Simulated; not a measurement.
## HfSi2P4 monolayer in a perpendicular field

Wanted: the out-of-plane response of the HfSi2P4 monolayer. A positive field points along +c.

Program: an electronic-structure code. Level of theory: plane-wave DFT, LDA, built-in PAW, in the first sound run; inputs show where later runs differ. Results are calculated unless marked as measured.

## Step 1: Set-up

The cell holds 7 atoms: 4 P, 2 Si and 1 Hf. Its edges and angles: a = 3.480 Å, b = 3.480 Å, c = 48.788 Å, α = 90.0°, β = 90.0°, γ = 120.0°. Vacuum lies along c.

## Step 2: Relaxing the slab

The starting cell is a guess, so the in-plane lattice and the atoms are relaxed first, with the slab cut off from its images along the normal.

The input, input.yaml:

```yaml
crystal:
  lattice:
    - [3.48, 0.0, 0.0]
    - [-1.74, 3.0137684052, 0.0]
    - [0.0, 0.0, 48.7875290589]
  atoms:
    - { symbol: P, position: [0.0, 0.0, 0.4089159747] }
    - { symbol: Si, position: [0.3333333333, 0.6666666667, 0.4221250417] }
    - { symbol: P, position: [0.3333333333, 0.6666666667, 0.465373799] }
    - { symbol: Hf, position: [0.0, 0.0, 0.5] }
    - { symbol: P, position: [0.3333333333, 0.6666666667, 0.534626201] }
    - { symbol: Si, position: [0.3333333333, 0.6666666667, 0.5778749583] }
    - { symbol: P, position: [0.0, 0.0, 0.5910840253] }
  periodic: [true, true, false]
kpoints:
  mp_grid: { grid: [12, 12, 1] }
hamiltonian:
  xc: lda
scf:
  occupations: { method: fermi_dirac, width: 0.05 }
  convergence: { dr2_threshold: 1.0e-09 }
relax:
  f_tol: 0.004
  max_steps: 90
  cell: {}
output:
  write_potential: true
  write_density: true
  volumetric_format: npy
```

Run with:

```
$ dft run input.yaml --threads 4 --pin off --max-ram 6144MiB --backend cpu --events-out ev --progress --plain --runs-dir out
```

Numbers of over 12 decimals in the logs are rounded to 6 here.

Output:

```text
Warning: relax.cell: scf.convergence.dr2_threshold = 1e-9 eV is looser than the 1.96222022977e-10 eV advised for a relaxation that steers and ends on the stress (1e-10 eV for each atom of the cell: 7, times the square of relax.cell.stress_2d_tol = 0.05 N/m over 18.9 Å (the atoms' height at the walk's start and 5 Å past either face), 2.647e-2 GPa, over a crystal's default 0.05). What an SCF threshold leaves in a stress goes as its square root, and in the free energy as the threshold itself, and one threshold admits the most on a small cell: [figures from the program's tests cut] Set scf.convergence.dr2_threshold to 1.96222022977e-10 eV or tighter. [rest of the remark cut]
Engine: dft, x86_64-unknown-linux-gnu
Pseudopotentials: kind: paw
Pseudopotential: P, paw, valence charge 5, recommended cutoff 420 eV (normal), P.paw
Pseudopotential: Si, paw, valence charge 4, recommended cutoff 420 eV (normal), Si.paw
Pseudopotential: Hf, paw, valence charge 26, recommended cutoff 420 eV (normal), Hf.paw
Functional definition: SPW92
  exchange = slater_x
  correlation = pw_c
Crystal: 7 atoms, lattice volume = 511.679 Å³
Basis set: ecut = 420 eV, 9937 PW (Γ)
Bands: 34, of which v1, the nominal top of the filled ones, is band 27 counted from 1 (26 counted from 0)
Symmetry: 12 space group operations
Space group: P-6m2 (ITA 187), of the structure as read, at distance tolerance 8.0e-5 Å
k-points: 19 of 144 (time reversal used)
Non-local potential: P, projectors of the file, l = 0: 2, l = 1: 2, l = 2: 2
Non-local potential: Si, projectors of the file, l = 0: 2, l = 1: 2, l = 2: 2
Non-local potential: Hf, projectors of the file, l = 0: 3, l = 1: 2, l = 2: 2, l = 3: 3
PAW form: soft (Blöchl's): semilocal exchange-correlation on the pseudo side does not see the compensation charge
PAW frozen core: P, regenerated for the run's functional, and the local potential with it (the file was generated under x = pbe(κ = 0.804, μ = 0.219515), c = pbe(β = 0.066725))
PAW frozen core: Si, regenerated for the run's functional, and the local potential with it (the file was generated under x = pbe(κ = 0.804, μ = 0.219515), c = pbe(β = 0.066725))
PAW frozen core: Hf, regenerated for the run's functional, and the local potential with it (the file was generated under x = pbe(κ = 0.804, μ = 0.219515), c = pbe(β = 0.066725))
PAW one-centre angular grid: P, 110 points (default); XC on 64 Gauss nodes
PAW one-centre angular grid: Si, 110 points (default); XC on 64 Gauss nodes
PAW one-centre angular grid: Hf, 590 points (default); XC on 64 Gauss nodes
Initial density: superposition of atomic densities (neutral atoms: chi_scale 0, normalization atom), corrected by the library's trained network
Initial wavefunctions: pseudopotential atomic-orbital guess
Functional: x = slater, c = lda
SCF iter   1: F=—  HF=-19598.685137 eV  |F-HF|=—  |Δ(HF+E_count)|=         —  Δρ=4.50e-3  dr2=7.82e-1  ethr=1.77e-3  ⟨swp⟩=15.5  Hψ=5379  notcnv=0  defer=11
preconditioner: auto → LDOS  [metal: Δε(μ)=0.076 eV  Ē_g=10.121 eV  σ=0.050 eV  W_gap=0.34  n_scr=28 (ndim 8)  ℏωp=11.1 eV  f_vac=0.733  D(μ)=2.27/eV (n_scr^D=12)  β→1.0]
SCF iter   2: F=—  HF=-19598.662779 eV  |F-HF|=—  |Δ(HF+E_count)|=   2.24e-2  Δρ=3.19e-3  dr2=8.58e-1  ethr=1.45e-3  ⟨swp⟩=4.2  Hψ=1222  notcnv=0  defer=19
SCF iter   3: F=—  HF=-19598.608881 eV  |F-HF|=—  |Δ(HF+E_count)|=   5.39e-2  Δρ=6.42e-4  dr2=6.29e-3  ethr=1.45e-3  ⟨swp⟩=3.1  Hψ=854  notcnv=0  defer=19
SCF iter   4: F=—  HF=-19598.610855 eV  |F-HF|=—  |Δ(HF+E_count)|=   1.97e-3  Δρ=3.66e-4  dr2=3.75e-3  ethr=1.17e-5  ⟨swp⟩=3.8  Hψ=1809  notcnv=0  defer=18
SCF iter   5: F=—  HF=-19598.610370 eV  |F-HF|=—  |Δ(HF+E_count)|=   4.84e-4  Δρ=1.06e-4  dr2=1.25e-4  ethr=6.95e-6  ⟨swp⟩=2.8  Hψ=1011  notcnv=0  defer=18
SCF iter   6: F=—  HF=-19598.610407 eV  |F-HF|=—  |Δ(HF+E_count)|=   3.69e-5  Δρ=6.34e-5  dr2=9.98e-5  ethr=2.32e-7  ⟨swp⟩=3.5  Hψ=1553  notcnv=0  defer=18
SCF iter   7: F=—  HF=-19598.610387 eV  |F-HF|=—  |Δ(HF+E_count)|=   2.04e-5  Δρ=2.59e-5  dr2=1.53e-5  ethr=1.85e-7  ⟨swp⟩=2.3  Hψ=864  notcnv=0  defer=18
SCF iter   8: F=—  HF=-19598.610386 eV  |F-HF|=—  |Δ(HF+E_count)|=   5.83e-7  Δρ=6.04e-6  dr2=1.74e-6  ethr=2.84e-8  ⟨swp⟩=3.3  Hψ=1198  notcnv=0  defer=18
SCF iter   9: F=—  HF=-19598.610413 eV  |F-HF|=—  |Δ(HF+E_count)|=   2.68e-5  Δρ=2.64e-6  dr2=4.98e-8  ethr=3.22e-9  ⟨swp⟩=2.8  Hψ=1204  notcnv=0  defer=18
SCF iter  10: F=—  HF=-19598.610413 eV  |F-HF|=—  |Δ(HF+E_count)|=   8.06e-9  Δρ=6.08e-7  dr2=2.80e-9  ethr=9.22e-11  ⟨swp⟩=3.2  Hψ=1520  notcnv=0  defer=18
SCF iter  11: F=—  HF=-19598.610413 eV  |F-HF|=—  |Δ(HF+E_count)|=  3.64e-11  Δρ=4.48e-7  dr2=3.20e-9  ethr=1.85e-12  ⟨swp⟩=12.9  Hψ=6084  notcnv=0
SCF iter  12: F=-19598.610413 eV  HF=-19598.610413 eV  |F-HF|=7.28e-12  |Δ(HF+E_count)|=  7.13e-10  Δρ=6.13e-8  dr2=1.46e-11  ethr=1.85e-12  ⟨swp⟩=9.5  Hψ=5221  notcnv=0
SCF 1 converged in 12 iterations: F = -19598.610413 eV  dr2 = 1.46e-11
  greatest PAW one-centre occupation: 0.998 electrons in one spin orbital (limit 2), on the Hf atom at site 3 (counted from 0), in its partial waves of l = 3
relax step   1: F+E_penalty+E_count = -19598.61041301 eV  Δ(F+E_penalty+E_count) = +0.000e0 eV  max|allowed force component| = 3.315e0 eV/Å  Δτ_max = 0.0000 Å  P = +12.157 N/m  Ω = 511.679 Å³  fix = [c, alpha, beta]  reactions: c +0.000 N/m  (12 SCF iters, accepted)
Crystal: 7 atoms, lattice volume = 514.046 Å³
Basis set: ecut = 420 eV, 10033 PW (Γ)
Initial density: handed on by an earlier stage of this run
Initial wavefunctions: those handed on with the density
iter 1 solved again at ethr=1.61e-3 eV; its pass at ethr=3.10e-3 eV (dr2=8.69e-1 eV) is discarded
SCF iter   1: F=—  HF=-19600.353641 eV  |F-HF|=—  |Δ(HF+E_count)|=         —  Δρ=7.88e-3  dr2=8.80e-1  ethr=1.61e-3  ⟨swp⟩=2.0  Hψ=5764  notcnv=0
preconditioner: auto → LDOS  [metal: Δε(μ)=0.075 eV  Ē_g=10.011 eV  σ=0.050 eV  W_gap=0.35  n_scr=28 (ndim 8)  ℏωp=11.1 eV  f_vac=0.727  D(μ)=1.80/eV (n_scr^D=12)  β→1.0]
SCF iter   2: F=—  HF=-19600.414737 eV  |F-HF|=—  |Δ(HF+E_count)|=   6.11e-2  Δρ=6.57e-3  dr2=1.13e0  ethr=1.61e-3  ⟨swp⟩=5.1  Hψ=1679  notcnv=0  defer=6
SCF iter   3: F=—  HF=-19600.177924 eV  |F-HF|=—  |Δ(HF+E_count)|=   2.37e-1  Δρ=1.15e-3  dr2=2.85e-2  ethr=1.61e-3  ⟨swp⟩=3.9  Hψ=1361  notcnv=0  defer=19
SCF iter   4: F=—  HF=-19600.175393 eV  |F-HF|=—  |Δ(HF+E_count)|=   2.53e-3  Δρ=5.01e-4  dr2=5.51e-3  ethr=5.28e-5  ⟨swp⟩=3.4  Hψ=1530  notcnv=0  defer=21
[...]
SCF iter   6: F=—  HF=-19600.333826 eV  |F-HF|=—  |Δ(HF+E_count)|=   4.98e-6  Δρ=2.24e-5  dr2=5.09e-6  ethr=4.72e-8  ⟨swp⟩=3.5  Hψ=1515  notcnv=0  defer=28
SCF iter   7: F=—  HF=-19600.333852 eV  |F-HF|=—  |Δ(HF+E_count)|=   2.66e-5  Δρ=6.25e-6  dr2=2.46e-7  ethr=9.43e-9  ⟨swp⟩=3.1  Hψ=1285  notcnv=0  defer=28
SCF iter   8: F=—  HF=-19600.333853 eV  |F-HF|=—  |Δ(HF+E_count)|=   2.18e-7  Δρ=2.56e-6  dr2=5.20e-8  ethr=4.55e-10  ⟨swp⟩=3.3  Hψ=1562  notcnv=0  defer=28
SCF iter   9: F=—  HF=-19600.333853 eV  |F-HF|=—  |Δ(HF+E_count)|=   7.15e-9  Δρ=8.40e-7  dr2=5.78e-9  ethr=9.63e-11  ⟨swp⟩=3.0  Hψ=1345  notcnv=0  defer=28
SCF iter  10: F=-19600.333853 eV  HF=-19600.333853 eV  |F-HF|=2.36e-9  |Δ(HF+E_count)|=  2.04e-10  Δρ=3.02e-7  dr2=4.57e-10  ethr=1.85e-12  ⟨swp⟩=13.3  Hψ=6103  notcnv=0
SCF 3 converged in 10 iterations: F = -19600.333853 eV  dr2 = 4.57e-10
relax step   3: F+E_penalty+E_count = -19600.33385270 eV  Δ(F+E_penalty+E_count) = -1.589e-1 eV  max|allowed force component| = 1.819e-1 eV/Å  Δτ_max = 0.1805 Å  P = +1.386 N/m  Ω = 520.386 Å³  energy of the carried Pulay correction = -6.523e-4 eV  fix = [c, alpha, beta]  reactions: c +0.000 N/m  (10 SCF iters, accepted)
[...]
relax step   4: F+E_penalty+E_count = -19600.35332211 eV  Δ(F+E_penalty+E_count) = -1.947e-2 eV  max|allowed force component| = 8.393e-2 eV/Å  Δτ_max = 0.0649 Å  P = +0.028 N/m  Ω = 531.291 Å³  energy of the carried Pulay correction = -1.454e-3 eV  fix = [c, alpha, beta]  reactions: c +0.000 N/m  (9 SCF iters, accepted)
[...]
relax step   5: F+E_penalty+E_count = -19600.35413159 eV  Δ(F+E_penalty+E_count) = -8.095e-4 eV  max|allowed force component| = 1.691e-2 eV/Å  Δτ_max = 0.0086 Å  P = +0.054 N/m  Ω = 531.821 Å³  energy of the carried Pulay correction = -1.493e-3 eV  fix = [c, alpha, beta]  reactions: c +0.000 N/m  (8 SCF iters, accepted)
[...]
relax step   6: F+E_penalty+E_count = -19600.35416010 eV  Δ(F+E_penalty+E_count) = -2.850e-5 eV  max|allowed force component| = 1.288e-3 eV/Å  Δτ_max = 0.0024 Å  P = -0.012 N/m  Ω = 531.977 Å³  energy of the carried Pulay correction = -1.504e-3 eV  fix = [c, alpha, beta]  reactions: c -0.000 N/m  (7 SCF iters, accepted)
Initial wavefunctions: pseudopotential atomic-orbital guess (no wavefunctions were taken with the density)
iter 1 solved again at ethr=1.73e-7 eV; its pass at ethr=3.10e-3 eV (dr2=9.37e-5 eV) is discarded
SCF iter   1: F=—  HF=-19600.356031 eV  |F-HF|=—  |Δ(HF+E_count)|=         —  Δρ=2.65e-5  dr2=3.60e-7  ethr=1.73e-7  ⟨swp⟩=6.7  Hψ=8591  notcnv=0
preconditioner: auto → LDOS  [metal: Δε(μ)=0.146 eV  Ē_g=9.823 eV  σ=0.050 eV  W_gap=0.49  n_scr=28 (ndim 8)  ℏωp=10.9 eV  f_vac=0.724  D(μ)=1.56/eV (n_scr^D=10)  β→1.0]
SCF iter   2: F=—  HF=-19600.356066 eV  |F-HF|=—  |Δ(HF+E_count)|=   3.45e-5  Δρ=7.55e-6  dr2=2.62e-7  ethr=6.67e-10  ⟨swp⟩=3.9  Hψ=1859  notcnv=0
SCF iter   3: F=—  HF=-19600.356065 eV  |F-HF|=—  |Δ(HF+E_count)|=   4.97e-7  Δρ=3.27e-6  dr2=7.32e-8  ethr=4.86e-10  ⟨swp⟩=2.9  Hψ=1306  notcnv=0
SCF iter   4: F=—  HF=-19600.356065 eV  |F-HF|=—  |Δ(HF+E_count)|=   2.38e-8  Δρ=4.56e-7  dr2=1.33e-9  ethr=1.36e-10  ⟨swp⟩=2.9  Hψ=1526  notcnv=0
SCF iter   5: F=-19600.356065 eV  HF=-19600.356065 eV  |F-HF|=1.02e-10  |Δ(HF+E_count)|=  4.15e-10  Δρ=1.45e-7  dr2=5.31e-10  ethr=1.85e-12  ⟨swp⟩=18.3  Hψ=6809  notcnv=0
SCF 7 converged in 5 iterations: F = -19600.356065 eV  dr2 = 5.31e-10
relax step   7: F+E_penalty+E_count = -19600.35606509 eV  Δ(F+E_penalty+E_count) = -1.905e-3 eV  max|allowed force component| = 9.950e-4 eV/Å  Δτ_max = 0.0000 Å  P = +0.019 N/m  Ω = 531.977 Å³  fix = [c, alpha, beta]  reactions: c +0.000 N/m  stress off target by 1.94e-2 N/m on what of the cell is left free  SCF on the basis re-selected at this cell (its energy is not comparable with the rows above)  (5 SCF iters)
basis re-selected at this cell: Δ(F+E_penalty+E_count) = -1.905e-3 eV, ΔP = +0.031 N/m vs the last step (what re-selecting the basis moved, of the pressure what is left beyond the Pulay correction that the steps carried, after the strain that the cell walked since its last selection, with what the two solves' SCF thresholds leave and, on support functions, any second-order correction that the steps lacked; it is no m [...]
WARN: The output density's exchange-correlation potential varies sharply where the density is thin. Do not read a vacuum level from v_tot or v_xc, or from such a field of the output density. On a cell that repeats whose density bears no net charge and no dipole along the vacuum's axis use v_es (v_loc + v_h of the components); under efield.dipole_correction with no amplitude use v_es + v_field, which holds any externa [...]
SCF converged after 5 iterations
Free energy (F): -19600.356065 eV
Harris-Foulkes:  -19600.356065 eV  (|F-HF|=1.02e-10)
Internal energy: -19600.343625 eV  (E = F + TS)
E sigma→0 (E₀):  -19600.349845 eV
Entropy (-TS):   -0.012440 eV (-1.777 meV/atom)
Fermi energy:    -5.695444 eV
--- Per-component energies (eV) ---
  E_band       = -932.222879
  E_kinetic    = 793.053174
  E_local      = -231123.336943  (includes V_loc(G=0)·N_el)
  E_nonlocal   = -1037.190163
  E_hartree    = 114833.537243
  E_xc         = -653.693887
  E_vxc        = -606.743602  (∫ρ·V_xc dr)
  E_paw        = -9818.789768  (= ΣΔE_a)
  E_vpaw       = 1374.922075  (= ΣTr[D̂ρ^β])
  E_aug_tail   = 0.000022  (compensation charges beyond the density's cutoff)
  E_ewald      = 107402.981388
  E_core_change = 3.095310  (= ΣΔE_core)
  E_smearing   = -0.012440  (= −TS)
  E_closure    = -0.000000  (closes the sum)
  Σ components = -19600.356065   (vs F -19600.356065, Δ=0.00e0)
--- Forces (eV/Å), atoms counted from 1 ---
  atom   1  P      0.00000000    -0.00000000     0.00042430
  atom   2  Si     0.00000000     0.00000000     0.00099499
  atom   3  P      0.00000000    -0.00000000    -0.00078327
  atom   4  Hf     0.00000000    -0.00000000     0.00000000
  atom   5  P      0.00000000    -0.00000000     0.00078327
  atom   6  Si     0.00000000     0.00000000    -0.00099499
  atom   7  P      0.00000000    -0.00000000    -0.00042430
  max |Σ_I F_I| component: 1.28e-15 eV/Å
--- 2D stress c σ (N/m, compression-positive) ---
        0.019415       0.000000       0.000000
        0.000000       0.019415       0.000000
        0.000000       0.000000       0.000000
  P = ½ c Tr σ = 0.0194 N/m
--- Band table (eV; the first three rows and the last of 19) ---
  k-point 0: bands = [... 23 lower, -6.6990, -6.6033, -5.5609, -5.5609, -4.9078, -3.0819, -2.9299, -2.7157, ... 3 higher]
  k-point 1: bands = [... 23 lower, -6.7314, -6.6271, -5.7725, -5.7068, -4.8403, -2.9899, -2.9559, -2.5222, ... 3 higher]
  k-point 2: bands = [... 23 lower, -6.7772, -6.5826, -6.2952, -6.0544, -4.9485, -3.4143, -3.3299, -2.2416, ... 3 higher]
  k-point 18: bands = [... 23 lower, -8.4415, -8.1542, -7.0199, -6.1783, -4.3072, -3.4560, -3.3679, -2.8241, ... 3 higher]
  the weakly bound empty levels are not read free of the cell's end (no_gap_told)
--- Relaxed structure (6 steps of the walk, 6 accepted, 1 SCFs on fresh bases) ---
  F+E_penalty+E_count = -19600.35606509 eV   max|allowed force component| = 9.950e-4 eV/Å   (the final SCF, on the basis selected at the relaxed cell)
  cell:  # Å, volume = 531.9773 Å³
    - [3.548353, 0.0, 0.0]
    - [-1.774177, 3.072964, 0.0]
    - [0.0, 0.0, 48.7875290589]
  atoms:
    - { symbol: P, position: [1.0573552618554969e-17, -5.135725556199063e-17, 0.403139] }
    - { symbol: Si, position: [0.333333, 0.666667, 0.423218] }
    - { symbol: P, position: [0.333333, 0.666667, 0.468818] }
    - { symbol: Hf, position: [1.0573552618555012e-17, -5.135725556199063e-17, 0.500000] }
    - { symbol: P, position: [0.333333, 0.666667, 0.531182] }
    - { symbol: Si, position: [0.333333, 0.666667, 0.576782] }
    - { symbol: P, position: [1.0573552618554969e-17, -5.135725556199063e-17, 0.596861] }
```

The job ended after 22 s (4 threads of AMD EPYC 9R45, shared host; peak memory 0.97 GiB).

Relaxation path:

```
step  energy less that of the first step (eV)  largest force component (eV/Å)  volume (Å³)
   1                                   0.0000                          3.3145       511.68
   2                                  -1.5646                          1.0118       514.05
   3                                  -1.7234                          0.1819       520.39
   4                                  -1.7429                          0.0839       531.29
   5                                  -1.7437                          0.0169       531.82
   6                                  -1.7437                          0.0013       531.98
  7*                                  -1.7457                          0.0010       531.98
```

Relaxation steps marked * repeat the geometry before them on a plane-wave basis chosen anew for their cell, so energy and pressure can jump there.

The run keeps the 12 symmetry operations that it works with, so distortions that break them were not tested.

| cell as run | before | after | change |
| --- | --- | --- | --- |
| a (Å) | 3.480 | 3.548 | +2.0 % |
| b (Å) | 3.480 | 3.548 | +2.0 % |

The atoms that moved most (Å, along periodic axes as changes of fractional coordinates times the final cell, across vacuum about the mean position):

```
atom     dx     dy      dz  length
  P7  0.000  0.000   0.282   0.282
  P1  0.000  0.000  -0.282   0.282
  P3  0.000  0.000   0.168   0.168
  P5  0.000  0.000  -0.168   0.168
 Si6  0.000  0.000  -0.053   0.053
 Si2  0.000  0.000   0.053   0.053
```

This step gave:

```
energy at zero smearing : -19600.3498 eV
```

The lattice constant a goes from 3.480 to 3.548 Å.

(Part 1 of 4 ends here.)

[Logs are printed without paths, hosts, clocks, repeated set-up lines and the standing remarks that a program may print on its own settings, such as how far it seeks lower states.]

[Hosts, paths, dates, database ids (printed as entryN), source tags and the programs' standing remarks are cut or masked in the printed files.]

[Maps of the electrostatic potential energy from the program leave out the sawtooth potential of an applied field or a dipole correction, so their vacuum need not be flat; planar profiles and work functions include it.]
